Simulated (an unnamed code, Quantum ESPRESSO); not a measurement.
# Tuning the work function of W(100), part 3 of 7

Which overlayers raise and which lower the work function of W(100), and does electronegativity predict it?

Quantum ESPRESSO 7.5; plane-wave DFT, PBE, GBRV ultrasoft pseudopotentials; geometry by the unnamed code with PAW datasets.

So far. Step 3 (Self-consistent run, clean face): The run needed 29 iterations to bring the estimated error under 1e-07 Ry; the largest force on any atom, held or free, is 1.18 eV/Å. Step 3 (Self-consistent run, clean face): Inside the slab this potential holds the local part of the pseudopotentials, which can be repulsive at the nuclei; only its value in the vacuum has a meaning of its own.

**4. Projected density of states, clean face**

projwfc.x splits the states by atom and orbital; the spilling says how much the atomic basis misses.

File clean.pdos.in:

```
&projwfc
  prefix = 'clean.esm'
  outdir = './out'
  filpdos = 'clean.pdos'
  Emin = -12.189
  Emax = -0.189
  DeltaE = 0.1
  ngauss = 0
  degauss = 0.01
/
```

Started as:

```sh
OMP_NUM_THREADS=1 mpirun -n 4 projwfc.x -in clean.pdos.in > clean.pdos.out
```

Numbers of over 12 decimals in the logs are rounded to 6 here.

The log of the run:

```text
[banner, memory and clock lines left out]
Program PROJWFC v.7.5 starts

          URL

     ./out/clean.esm.save/

     IMPORTANT: XC functional enforced from input :
     Exchange-correlation= PBE
                           (   1   4   3   4   0   0   0)
     Any further DFT definition will be discarded
     Please, verify this is what you really want

     negative rho (up, down):  3.309E-01 0.000E+00

     Gaussian broadening (read from input): ngauss,degauss=   0    0.010000

     Calling projwave ....
     one sub-group per band group will be used

     linear algebra parallelized on   4 procs

  Problem Sizes
  natomwfc =           65
  nx       =           33
  nbnd     =           42
  nkstot   =           15
  npwx     =         1689
  nkb      =          130

     Atomic states used for projection
     (read from pseudopotential files):

     state #   1: atom   1 (W  ), wfc  1 (l=0 m= 1)
     state #   2: atom   1 (W  ), wfc  2 (l=1 m= 1)
     state #   3: atom   1 (W  ), wfc  2 (l=1 m= 2)
     state #   4: atom   1 (W  ), wfc  2 (l=1 m= 3)
     state #   5: atom   1 (W  ), wfc  3 (l=2 m= 1)
     state #   6: atom   1 (W  ), wfc  3 (l=2 m= 2)
     state #   7: atom   1 (W  ), wfc  3 (l=2 m= 3)
     state #   8: atom   1 (W  ), wfc  3 (l=2 m= 4)
     state #   9: atom   1 (W  ), wfc  3 (l=2 m= 5)
     state #  10: atom   1 (W  ), wfc  4 (l=0 m= 1)
     state #  11: atom   1 (W  ), wfc  5 (l=1 m= 1)
     state #  12: atom   1 (W  ), wfc  5 (l=1 m= 2)
     state #  13: atom   1 (W  ), wfc  5 (l=1 m= 3)
     state #  14: atom   2 (W  ), wfc  1 (l=0 m= 1)
     state #  15: atom   2 (W  ), wfc  2 (l=1 m= 1)
     state #  16: atom   2 (W  ), wfc  2 (l=1 m= 2)
     state #  17: atom   2 (W  ), wfc  2 (l=1 m= 3)
     state #  18: atom   2 (W  ), wfc  3 (l=2 m= 1)
     state #  19: atom   2 (W  ), wfc  3 (l=2 m= 2)
     state #  20: atom   2 (W  ), wfc  3 (l=2 m= 3)
     state #  21: atom   2 (W  ), wfc  3 (l=2 m= 4)
     state #  22: atom   2 (W  ), wfc  3 (l=2 m= 5)
     state #  23: atom   2 (W  ), wfc  4 (l=0 m= 1)
     state #  24: atom   2 (W  ), wfc  5 (l=1 m= 1)
     state #  25: atom   2 (W  ), wfc  5 (l=1 m= 2)
     state #  26: atom   2 (W  ), wfc  5 (l=1 m= 3)
     state #  27: atom   3 (W  ), wfc  1 (l=0 m= 1)
     state #  28: atom   3 (W  ), wfc  2 (l=1 m= 1)
     state #  29: atom   3 (W  ), wfc  2 (l=1 m= 2)
     state #  30: atom   3 (W  ), wfc  2 (l=1 m= 3)
     state #  31: atom   3 (W  ), wfc  3 (l=2 m= 1)
     state #  32: atom   3 (W  ), wfc  3 (l=2 m= 2)
     state #  33: atom   3 (W  ), wfc  3 (l=2 m= 3)
     state #  34: atom   3 (W  ), wfc  3 (l=2 m= 4)
     state #  35: atom   3 (W  ), wfc  3 (l=2 m= 5)
     state #  36: atom   3 (W  ), wfc  4 (l=0 m= 1)
     state #  37: atom   3 (W  ), wfc  5 (l=1 m= 1)
     state #  38: atom   3 (W  ), wfc  5 (l=1 m= 2)
     state #  39: atom   3 (W  ), wfc  5 (l=1 m= 3)
     state #  40: atom   4 (W  ), wfc  1 (l=0 m= 1)
     state #  41: atom   4 (W  ), wfc  2 (l=1 m= 1)
     state #  42: atom   4 (W  ), wfc  2 (l=1 m= 2)
     state #  43: atom   4 (W  ), wfc  2 (l=1 m= 3)
     state #  44: atom   4 (W  ), wfc  3 (l=2 m= 1)
     state #  45: atom   4 (W  ), wfc  3 (l=2 m= 2)
     state #  46: atom   4 (W  ), wfc  3 (l=2 m= 3)
     state #  47: atom   4 (W  ), wfc  3 (l=2 m= 4)
     state #  48: atom   4 (W  ), wfc  3 (l=2 m= 5)
     state #  49: atom   4 (W  ), wfc  4 (l=0 m= 1)
     state #  50: atom   4 (W  ), wfc  5 (l=1 m= 1)
     state #  51: atom   4 (W  ), wfc  5 (l=1 m= 2)
     state #  52: atom   4 (W  ), wfc  5 (l=1 m= 3)
     state #  53: atom   5 (W  ), wfc  1 (l=0 m= 1)
     state #  54: atom   5 (W  ), wfc  2 (l=1 m= 1)
     state #  55: atom   5 (W  ), wfc  2 (l=1 m= 2)
     state #  56: atom   5 (W  ), wfc  2 (l=1 m= 3)
     state #  57: atom   5 (W  ), wfc  3 (l=2 m= 1)
     state #  58: atom   5 (W  ), wfc  3 (l=2 m= 2)
     state #  59: atom   5 (W  ), wfc  3 (l=2 m= 3)
     state #  60: atom   5 (W  ), wfc  3 (l=2 m= 4)
     state #  61: atom   5 (W  ), wfc  3 (l=2 m= 5)
     state #  62: atom   5 (W  ), wfc  4 (l=0 m= 1)
     state #  63: atom   5 (W  ), wfc  5 (l=1 m= 1)
     state #  64: atom   5 (W  ), wfc  5 (l=1 m= 2)
     state #  65: atom   5 (W  ), wfc  5 (l=1 m= 3)

[... projections of each state ...]
Lowdin Charges:

     Atom #   1: total charge =  13.9194, s =  2.4293,
     Atom #   1: total charge =  13.9194, p =  6.8283, pz=  2.2076, px=  2.3103, py=  2.3103,
     Atom #   1: total charge =  13.9194, d =  4.6618, dz2=  0.7702, dxz=  1.0095, dyz=  1.0095, dx2-y2=  0.8900, dxy=  0.9826,
     Atom #   2: total charge =  14.0673, s =  2.3212,
     Atom #   2: total charge =  14.0673, p =  7.0818, pz=  2.3899, px=  2.3460, py=  2.3460,
     Atom #   2: total charge =  14.0673, d =  4.6643, dz2=  0.7489, dxz=  1.0813, dyz=  1.0813, dx2-y2=  0.7078, dxy=  1.0450,
     Atom #   3: total charge =  13.9569, s =  2.3051,
     Atom #   3: total charge =  13.9569, p =  7.0113, pz=  2.3354, px=  2.3379, py=  2.3379,
     Atom #   3: total charge =  13.9569, d =  4.6405, dz2=  0.7722, dxz=  1.0225, dyz=  1.0225, dx2-y2=  0.8036, dxy=  1.0198,
     Atom #   4: total charge =  14.0711, s =  2.3189,
     Atom #   4: total charge =  14.0711, p =  7.0691, pz=  2.3870, px=  2.3410, py=  2.3410,
     Atom #   4: total charge =  14.0711, d =  4.6831, dz2=  0.7431, dxz=  1.0876, dyz=  1.0876, dx2-y2=  0.7124, dxy=  1.0523,
     Atom #   5: total charge =  13.9248, s =  2.4093,
     Atom #   5: total charge =  13.9248, p =  6.8100, pz=  2.1968, px=  2.3066, py=  2.3066,
     Atom #   5: total charge =  13.9248, d =  4.7055, dz2=  0.8010, dxz=  1.0013, dyz=  1.0013, dx2-y2=  0.8365, dxy=  1.0654,
     Spilling Parameter:   0.0009

Note: The following floating-point exceptions are signalling: IEEE_DIVIDE_BY_ZERO IEEE_UNDERFLOW_FLAG
Note: The following floating-point exceptions are signalling: IEEE_DIVIDE_BY_ZERO IEEE_UNDERFLOW_FLAG
Note: The following floating-point exceptions are signalling: IEEE_DIVIDE_BY_ZERO IEEE_UNDERFLOW_FLAG
Note: The following floating-point exceptions are signalling: IEEE_DIVIDE_BY_ZERO IEEE_UNDERFLOW_FLAG
```

This step gave:

| Property | Result |
| --- | --- |
| spilling of the projection | 9.00e-4 |

Projected DOS an atom over height of the atomic layer and energy from the Fermi level. Columns are the atomic layers from the bottom up.

Values in states/eV, 22 rows by 5 columns, each cell a mean:
```
1.69 0.67 1.00 0.59 1.33
1.51 0.46 0.73 0.40 1.33
1.85 0.43 0.60 0.40 1.73
2.14 0.39 0.51 0.37 1.91
1.74 0.76 0.44 0.68 1.77
1.08 0.70 0.44 0.64 0.88
0.94 0.89 1.04 0.89 0.96
1.46 1.31 1.36 1.19 1.35
1.23 1.08 1.16 1.04 1.17
1.35 1.81 1.54 1.87 1.37
0.59 1.15 0.97 1.23 0.78
0.43 0.72 0.75 0.77 0.46
1.09 1.76 1.24 1.60 1.02
0.61 0.80 0.76 0.96 0.80
0.38 0.83 1.15 0.89 0.45
0.24 0.64 0.88 0.67 0.28
0.24 0.52 0.67 0.54 0.27
0.15 0.31 0.40 0.33 0.17
0.12 0.20 0.23 0.20 0.13
0.05 0.09 0.10 0.09 0.06
0.06 0.15 0.20 0.15 0.07
0.01 0.02 0.03 0.02 0.01
```
Columns: height of the atomic layer (Å) from -3.12 to 3.12 (not evenly spaced); rows upwards: energy from the Fermi level (eV) from -8.00 to 1.20.

The atomic orbitals miss 0.1 % of the occupied states; for empty states the projections can miss much more.

**5. Geometry from the unnamed code, Cu overlayer**

Level of this step: plane-wave DFT, PBE, unnamed-code PAW (unnamed code).

System of this step: W(100), 5 layers, one monolayer of Cu on hollow sites. The cell holds 6 atoms: 5 W and 1 Cu. Its edges and angles: a = 3.160 Å, b = 3.160 Å, c = 25.320 Å, α = 90.0°, β = 90.0°, γ = 90.0°. It derives from W. Vacuum lies along c.

File input.yaml:

```yaml
crystal:
  lattice:
    - [3.16, 0.0, 0.0]
    - [0.0, 3.16, 0.0]
    - [0.0, 0.0, 25.32]
  atoms:
    - { symbol: W, position: [0.0, 0.0, 0.3278041074] }
    - { symbol: W, position: [0.5, 0.5, 0.3902053712] }
    - { symbol: W, position: [0.0, 0.0, 0.4526066351] }
    - { symbol: W, position: [0.5, 0.5, 0.5150078989] }
    - { symbol: W, position: [0.0, 0.0, 0.5774091627] }
    - { symbol: Cu, position: [0.5, 0.5, 0.6528715117] }
kpoints:
  mp_grid: { grid: [8, 8, 1] }
hamiltonian:
  xc: pbe
scf:
  occupations: { method: fermi_dirac, width: 0.1 }
  convergence: { dr2_threshold: 1.0e-08 }
efield:
  axis: 3
  dipole_correction: true
  ramp_position: 0.97
  ramp_width: 0.04
relax:
  f_tol: 0.01
  constraints: [{ sites: [0, 1, 2] }]
output:
  write_potential: true
  write_density: true
  volumetric_format: npy
```

Started as:

```sh
dft run input.yaml --threads 4 --pin off --max-ram 8192MiB --backend cpu --events-out ev --progress --plain --runs-dir out
```

The log of the run:

```text
[...]
Crystal: 6 atoms, lattice volume = 252.835 Å³
Basis set: ecut = 420 eV, 4957 PW (Γ), exchange–correlation on 48×48×360 points (8 copies of the dense FFT grid, shifted against one another)
Bands: 54, of which v1, the nominal top of the filled ones, is band 45 counted from 1 (44 counted from 0)
Symmetry: 8 space group operations
[...]
F+E_penalty+E_count = -58544.79890435 eV   max|allowed force component| = 8.259e-3 eV/Å
  atoms:
    - { symbol: W, position: [0.0, 0.0, 0.327804] }
    - { symbol: W, position: [0.500000, 0.500000, 0.390205] }
    - { symbol: W, position: [0.0, 0.0, 0.452607] }
    - { symbol: W, position: [0.500000, 0.500000, 0.515849] }
    - { symbol: W, position: [-1.0946957456470983e-18, 0.0, 0.576706] }
    - { symbol: Cu, position: [0.500000, 0.500000, 0.632536] }
[key lines of the parts left out:]
SCF converged after 9 iterations
Free energy (F): -58544.798904 eV
Fermi energy:    5.038749 eV
Dipole field:    D = -0.021000 V/Å  (p = -0.029342 e·Å, saw-weighted, corrected)
Work function:   Φ+ = 4.7502 eV   Φ− = 4.2185 eV
```

Elapsed: 23 s, on 4 threads; peak memory 0.69 GiB.

The steps of the relaxation:

| step | energy less that of the first step (eV) | largest force component (eV/Å) |
| --- | --- | --- |
| 1 | 0.0000 | 1.3497 |
| 2 | -0.2655 | 0.8194 |
| 3 | -0.3799 | 0.3078 |
| 4 | -0.4023 | 0.0518 |
| 5 | -0.4029 | 0.0083 |

Forces are held to the 8 operations that the run works with; a distortion that breaks them can't arise in this run.

The atoms that moved most (Å):

| atom | dx | dy | dz | length |
| --- | --- | --- | --- | --- |
| Cu6 | 0.000 | 0.000 | -0.515 | 0.515 |
| W4 | 0.000 | 0.000 | 0.021 | 0.021 |
| W5 | 0.000 | 0.000 | -0.018 | 0.018 |

The relaxation lowers the energy by 67 meV an atom. Held were the atoms numbered 1, 2 and 3; the forces quoted are those on the free ones.

Read from the output:

```
free energy                     : -58544.7989 eV
energy at zero smearing         : -58544.7015 eV
smearing term TS                : 0.1949 eV
Fermi energy                    : 5.039 eV
work function of the upper face : 4.750 eV
work function of the lower face : 4.218 eV
dipole along the normal         : -0.02934 e·Å
```

**6. Ground state, Cu overlayer**

Level of this step: plane-wave DFT, PBE, GBRV ultrasoft pseudopotentials (Quantum ESPRESSO 7.5).

File Cu.esm.in:

```
&control
  prefix = 'Cu.esm'
  outdir = './out'
  pseudo_dir = './pseudo'
  calculation = 'scf'
  tprnfor = .true.
/
&system
  ibrav = 0
  nat = 6
  ntyp = 2
  ecutwfc = 40
  ecutrho = 200
  occupations = 'smearing'
  smearing = 'mv'
  degauss = 0.02
  assume_isolated = 'esm'
  esm_bc = 'bc1'
/
&electrons
  conv_thr = 1e-07
  mixing_beta = 0.4
  electron_maxstep = 120
  mixing_mode = 'local-TF'
/
ATOMIC_SPECIES
  W   183.8400  w_pbe_v1.2.uspp.F.UPF
  Cu  63.5460  cu_pbe_v1.2.uspp.F.UPF
CELL_PARAMETERS angstrom
  3.16000000000000 0.00000000000000 0.00000000000000
  0.00000000000000 3.16000000000000 0.00000000000000
  0.00000000000000 0.00000000000000 25.32000000000000
ATOMIC_POSITIONS crystal
  W   0.000000000000 0.000000000000 -0.152366072791
  W   0.500000000000 0.500000000000 -0.089964808991
  W   0.000000000000 0.000000000000 -0.027563545091
  W   0.500000000000 0.500000000000 0.035678931696
  W   -0.000000000000 0.000000000000 0.096535799234
  Cu  0.500000000000 0.500000000000 0.152366072791
K_POINTS automatic
  8 8 1 0 0 0
```

Started as:

```sh
OMP_NUM_THREADS=1 mpirun -n 4 pw.x -nk 4 -in Cu.esm.in > Cu.esm.out
```

The log of the run:

```text
[banner, memory and clock lines left out]
Program PWSCF v.7.5 starts

          URL

     Message from routine setup:
     using ibrav=0 with symmetry is DISCOURAGED, use correct ibrav instead

     G-vector sticks info

     bravais-lattice index     =            0
     lattice parameter (alat)  =       5.9715  a.u.
     unit-cell volume          =    1706.2178 (a.u.)^3
     number of atoms/cell      =            6
     number of atomic types    =            2
     number of electrons       =        89.00
     number of Kohn-Sham states=           54
     kinetic-energy cutoff     =      40.0000  Ry
     charge density cutoff     =     200.0000  Ry
     scf convergence threshold =      1.0E-07
     mixing beta               =       0.4000
     number of iterations used =            8  local-TF  mixing
     Exchange-correlation= SLA  PW   PBE  PBE
                           (   1   4   3   4   0   0   0)

     Effective Screening Medium Method
     Boundary Conditions: Vacuum-Slab-Vacuum
     total charge in unit cell        =   0.0000
     grid points for fit at edges     =        4

     celldm(1)=   5.971535  celldm(2)=   0.000000  celldm(3)=   0.000000
     celldm(4)=   0.000000  celldm(5)=   0.000000  celldm(6)=   0.000000

     crystal axes: (cart. coord. in units of alat)
               a(1) = (   1.000000   0.000000   0.000000 )
               a(2) = (   0.000000   1.000000   0.000000 )
               a(3) = (   0.000000   0.000000   8.012658 )

     reciprocal axes: (cart. coord. in units 2 pi/alat)
               b(1) = (  1.000000  0.000000  0.000000 )
               b(2) = (  0.000000  1.000000  0.000000 )
               b(3) = (  0.000000  0.000000  0.124803 )

     PseudoPot. # 1 for W  read from file:
     ./pseudo/w_pbe_v1.2.uspp.F.UPF
     Pseudo is Ultrasoft + core correction, Zval = 14.0
     Generated by new atomic code, or converted to UPF format
     Using radial grid of  923 points,  8 beta functions with:
                l(1) =   0
                l(2) =   0
                l(3) =   0
                l(4) =   1
                l(5) =   1
                l(6) =   2
                l(7) =   2
                l(8) =   3
     Q(r) pseudized with  6 coefficients,  rinner =    1.350   1.350   1.350
                                                       1.350   1.350   1.350
                                                       1.350

     PseudoPot. # 2 for Cu read from file:
     ./pseudo/cu_pbe_v1.2.uspp.F.UPF
     Pseudo is Ultrasoft + core correction, Zval = 19.0
     Generated by new atomic code, or converted to UPF format
     Using radial grid of  867 points,  6 beta functions with:
                l(1) =   0
                l(2) =   0
                l(3) =   1
                l(4) =   1
                l(5) =   2
                l(6) =   2
[...]
negative rho (up, down):  3.316E-01 0.000E+00

     total energy              =   -1199.12840148 Ry
     estimated scf accuracy    <       0.00658663 Ry

     iteration #113     ecut=    40.00 Ry     beta= 0.40
     Davidson diagonalization with overlap
     c_bands:  1 eigenvalues not converged
     ethr =  1.07E-06,  avg # of iterations =  2.3

     negative rho (up, down):  3.304E-01 0.000E+00

     total energy              =   -1199.13015097 Ry
     estimated scf accuracy    <       0.01006956 Ry

     iteration #114     ecut=    40.00 Ry     beta= 0.40
     Davidson diagonalization with overlap
     c_bands:  1 eigenvalues not converged
     ethr =  1.07E-06,  avg # of iterations =  2.3

     negative rho (up, down):  3.306E-01 0.000E+00

     total energy              =   -1199.12893618 Ry
     estimated scf accuracy    <       0.00351358 Ry

     iteration #115     ecut=    40.00 Ry     beta= 0.40
     Davidson diagonalization with overlap
     c_bands:  1 eigenvalues not converged
     ethr =  1.07E-06,  avg # of iterations =  5.1

     negative rho (up, down):  3.310E-01 0.000E+00

     total energy              =   -1199.13051146 Ry
     estimated scf accuracy    <       0.00985011 Ry

     iteration #116     ecut=    40.00 Ry     beta= 0.40
     Davidson diagonalization with overlap
     ethr =  1.07E-06,  avg # of iterations =  1.1

     negative rho (up, down):  3.312E-01 0.000E+00

     total energy              =   -1199.13045815 Ry
     estimated scf accuracy    <       0.00169851 Ry

     iteration #117     ecut=    40.00 Ry     beta= 0.40
     Davidson diagonalization with overlap
     ethr =  1.07E-06,  avg # of iterations =  1.0

     negative rho (up, down):  3.309E-01 0.000E+00

     total energy              =   -1199.12980240 Ry
     estimated scf accuracy    <       0.00016273 Ry

     iteration #118     ecut=    40.00 Ry     beta= 0.40
     Davidson diagonalization with overlap
     c_bands:  1 eigenvalues not converged
     ethr =  1.83E-07,  avg # of iterations = 10.2

     negative rho (up, down):  3.304E-01 0.000E+00

     total energy              =   -1199.13016070 Ry
     estimated scf accuracy    <       0.00007744 Ry

     iteration #119     ecut=    40.00 Ry     beta= 0.40
     Davidson diagonalization with overlap
     c_bands:  1 eigenvalues not converged
     ethr =  8.70E-08,  avg # of iterations =  7.9

     negative rho (up, down):  3.301E-01 0.000E+00

     total energy              =   -1199.13027858 Ry
     estimated scf accuracy    <       0.00004650 Ry

     iteration #120     ecut=    40.00 Ry     beta= 0.40
     Davidson diagonalization with overlap
     c_bands:  1 eigenvalues not converged
     ethr =  5.23E-08,  avg # of iterations =  8.6

     negative rho (up, down):  3.300E-01 0.000E+00

     total energy              =   -1199.13027749 Ry
     estimated scf accuracy    <       0.00000828 Ry

     End of self-consistent calculation

     convergence NOT achieved after 120 iterations: stopping

     XML data file, charge density

Note: The following floating-point exceptions are signalling: IEEE_DIVIDE_BY_ZERO IEEE_UNDERFLOW_FLAG
Note: The following floating-point exceptions are signalling: IEEE_DIVIDE_BY_ZERO IEEE_UNDERFLOW_FLAG
Note: The following floating-point exceptions are signalling: IEEE_DIVIDE_BY_ZERO IEEE_UNDERFLOW_FLAG
Note: The following floating-point exceptions are signalling: IEEE_DIVIDE_BY_ZERO IEEE_UNDERFLOW_FLAG
```

The run ended without convergence. The estimated SCF accuracy went from 1.14e+03 Ry in the first cycle kept to 8.28e-06 Ry at best and 8.28e-06 Ry in the last.

More iterations help only where the error still falls; otherwise the mixing, the start or the set-up has to change.

[end of part 3 of 7]

[Logs are printed without paths, hosts, clocks, repeated set-up lines and the standing remarks that a program may print on its own settings, such as how far it seeks lower states.]

[Hosts, paths, dates, database ids (printed as entryN), source tags and the programs' standing remarks are cut or masked in the printed files.]

[Maps of the electrostatic potential energy from the unnamed code leave out the sawtooth potential of an applied field or a dipole correction, so their vacuum need not be flat; planar profiles and work functions include it.]
